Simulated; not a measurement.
# hcp Ti(0001) / fcc Al(111) interface: specific resistance, part 3 of 3

How much resistance does one hcp Ti(0001) / fcc Al(111) interface add to a current across the layers?

unnamed code; plane-wave DFT, PBE, PAW files; ballistic transport by layer matching (Landauer), zero bias; PAW set soft_1 (the session's first sound run).

So far, transmission per spin nearest the Fermi level: step 2 (transmission: PBE) 0.217; step 6 (LDA) 0.219; step 8 (r2SCAN, cutoff 500 eV) 0.210; step 10 (in plane spacing 2.95 Å, lattice of Ti, PBE) 0.223.

### 12. Transmission: PBE on the upper metal's lattice, in plane spacing 2.8623 Å, lattice of Al

And the upper metal's lattice, which puts it on the lower one. To save time only the energies from -0.06 to 0.06 eV are solved. The mesh is 50×50 and the cutoff, the files' own for this level, 420 eV.

This step: plane-wave DFT, PBE, PAW files; ballistic transport by layer matching (Landauer), zero bias; PAW set soft_1.

The cell differs from the one that the last finished run ended in (a 2.950 → 2.862 Å, b 2.950 → 2.862 Å, c 47.918 → 50.898 Å).

input.yaml

```yaml
crystal:
  lattice:
    - [2.862347037, 0.0, 0.0]
    - [-1.4311735185, 2.4788652485, 0.0]
    - [0.0, 0.0, 50.8982139696]
  atoms:
    - { symbol: Ti, position: [0.0, 0.0, 0.0196470548] }
    - { symbol: Ti, position: [0.3333333333, 0.6666666667, 0.0685425898] }
    - { symbol: Ti, position: [0.0, 0.0, 0.1174381249] }
    - { symbol: Ti, position: [0.3333333333, 0.6666666667, 0.1663336599] }
    - { symbol: Ti, position: [0.0, 0.0, 0.2152291949] }
    - { symbol: Ti, position: [0.3333333333, 0.6666666667, 0.2641247299] }
    - { symbol: Ti, position: [0.0, 0.0, 0.313020265] }
    - { symbol: Ti, position: [0.3333333333, 0.6666666667, 0.3619158] }
    - { symbol: Ti, position: [0.0, 0.0, 0.410811335] }
    - { symbol: Ti, position: [0.3333333333, 0.6666666667, 0.4597068701] }
    - { symbol: Ti, position: [0.0, 0.0, 0.5086024051] }
    - { symbol: Ti, position: [0.3333333333, 0.6666666667, 0.5574979401] }
    - { symbol: Al, position: [0.6666666667, 0.3333333333, 0.6049042398] }
    - { symbol: Al, position: [0.0, 0.0, 0.6508213042] }
    - { symbol: Al, position: [0.3333333333, 0.6666666667, 0.6967383686] }
    - { symbol: Al, position: [0.6666666667, 0.3333333333, 0.7426554331] }
    - { symbol: Al, position: [0.0, 0.0, 0.7885724975] }
    - { symbol: Al, position: [0.3333333333, 0.6666666667, 0.8344895619] }
    - { symbol: Al, position: [0.6666666667, 0.3333333333, 0.8804066263] }
    - { symbol: Al, position: [0.0, 0.0, 0.9263236907] }
    - { symbol: Al, position: [0.3333333333, 0.6666666667, 0.9722407551] }
kpoints:
  mp_grid: { grid: [15, 15, 1] }
hamiltonian:
  xc: pbe
  pseudopotentials: { kind: paw, paw: { folder: soft_1 } }
scf:
  occupations: { method: fermi_dirac, width: 0.1 }
output:
  transmission:
    leads: [[5, 7], [15, 16]]
    kmesh: [50, 50]
    e_range: [-0.06, 0.06]
    de: 0.04
  write_potential: true
  write_density: true
  volumetric_format: npy
```

Started as:

```
dft run input.yaml --threads 4 --pin off --max-ram 15360MiB --backend cpu --events-out ev --progress --plain --runs-dir out
```

Numbers of over 12 decimals in the logs are rounded to 6 here.

The program printed:

```text
[...]
Crystal: 21 atoms, lattice volume = 361.142 Å³
Basis set: ecut = 420 eV, 7083 PW (Γ)
Bands: 107, of which v1, the nominal top of the filled ones, is band 86 counted from 1 (85 counted from 0)
Symmetry: 6 space group operations
[...]
k-points: 27 of 225 (time reversal used)
[...]
SCF iter   1: F=—  HF=-34839.449562 eV  |F-HF|=—  |Δ(HF+E_count)|=         —  Δρ=3.93e-2  dr2=1.01e3  ethr=3.10e-3  ⟨swp⟩=7.6  Hψ=10950  notcnv=0
[...]
SCF iter  10: F=-34833.828107 eV  HF=-34833.828107 eV  |F-HF|=1.91e-8  |Δ(HF+E_count)|=   9.76e-9  Δρ=9.02e-7  dr2=1.92e-8  ethr=5.85e-11  ⟨swp⟩=10.4  Hψ=9887  notcnv=0
SCF 1 converged in 10 iterations: F = -34833.828107 eV  dr2 = 1.92e-8
[...]
transmission: 918 of 9126 steps passed
transmission: 1830 of 9126 steps passed
[...]
transmission: 9126 of 9126 steps passed
SCF converged after 10 iterations
Free energy (F): -34833.828107 eV
[...]
Internal energy: -34833.179756 eV  (E = F + TS)
E sigma→0 (E₀):  -34833.503931 eV
Entropy (-TS):   -0.648351 eV (-30.874 meV/atom)
Fermi energy:    10.865510 eV
[...]
--- Band table (eV; the first three rows and the last of 27) ---
  k-point 0: bands = [... 82 lower, 11.2137, 11.2768, 11.7511, 11.7511, 11.7514, 11.7514, 11.7746, 11.7746, ... 17 higher]
  k-point 1: bands = [... 82 lower, 11.2152, 11.3284, 11.6517, 11.6538, 11.6918, 11.6939, 11.7357, 11.7392, ... 17 higher]
  k-point 2: bands = [... 82 lower, 11.1157, 11.3578, 11.3900, 11.4138, 11.4898, 11.5476, 11.5729, 11.5906, ... 17 higher]
  k-point 26: bands = [... 82 lower, 9.8793, 9.8837, 9.8898, 9.9202, 9.9204, 9.9463, 9.9463, 10.3113, ... 17 higher]
--- Transmission ---
  basis      : 61 plane waves across, 39 finite elements along
  points     : 234, standing for a mesh of 50 x 50
[...]
channels       : 5.408000e-1 a spin
[...]
slowest decay  : 0.0143 /Å at (0.2400, 0.0000)
[...]
channels       : 1.351600e0 a spin
[...]
slowest decay  : 0.0199 /Å at (0.3400, 0.3000)
  junction   : crystal 0 to crystal 1, 15.39 to 38.27 Å
    transmission   : 2.077613e-1 a spin
[...]
```

Wall time 80 s (4 threads of Arm Neoverse V1, shared host); peak memory 1.5 GiB.

Numbers from this step:

| Quantity | Value |
| --- | --- |
| free energy | -34833.8281 eV |
| energy at zero smearing | -34833.5039 eV |
| Fermi energy | 10.87 eV |
| cell area | 7.095 Å² |
| step of the lead's potential | 5.9 meV |
| step of the upper lead's potential | 3.3 meV |

Per spin. Transmission, zone mean against energy, zero at the Fermi level:

| energy (eV) | transmission, zone mean |
| --- | --- |
| -0.0600 | 0.208 |
| -0.0200 | 0.208 |
| 0.0200 | 0.221 |
| 0.0600 | 0.242 |

Over the solved energies the transmission per spin lies between 0.208 and 0.242, out of 0.560 channels of the lead on average (up to 0.620).

### 13. Resistance: PBE on the upper metal's lattice

This step: plane-wave DFT, PBE, PAW files; ballistic transport by layer matching (Landauer), zero bias; specific resistance of one interface, 1/T less the mean of the leads' 1/N; PAW set soft_1.

This step gave:

```
area resistance                                           : 3.013 fΩ m²
T over the leads' mean channel count                      : 0.2293
twice the interface resistance (2AR, or 2AR* for magnets) : 6.027 fΩ m²
```

Twice the interface resistance is 6.03 fΩ m² here, against 6.03 in the first run; 22.9 % of the two leads' mean channel count pass, 23.8 % before.

### 14. Summary of results

```
2AR, PBE                              : 6.03 fΩ m²
2AR, LDA                              : 6.04 fΩ m²
2AR, r2SCAN                           : 6.22 fΩ m²
2AR, PBE on the lower metal's lattice : 6.10 fΩ m²
2AR, PBE on the upper metal's lattice : 6.03 fΩ m²
```

**Reading.** One interface gives 2AR = 6.03 fΩ m² (PBE). The functionals span 6.03 to 6.22 fΩ m². A mesh a third as fine gives 6.89 against 6.03 fΩ m². With a misfit of 3 %, the choice of the common lattice gives 6.10 on the lower metal's and 6.03 fΩ m² on the upper one's. The formula assumes diffuse scattering between interfaces; layers sit on ideal sites at each metal's own atomic volume. Among the rungs at advised settings, the program's error estimate for the conductance, leads' steps apart, is near 9 %.

[Logs are printed without paths, hosts, clocks, repeated set-up lines and the standing remarks that a program may print on its own settings, such as how far it seeks lower states.]

[Hosts, paths, dates, database ids (printed as entryN), source tags and the programs' standing remarks are cut or masked in the printed files.]
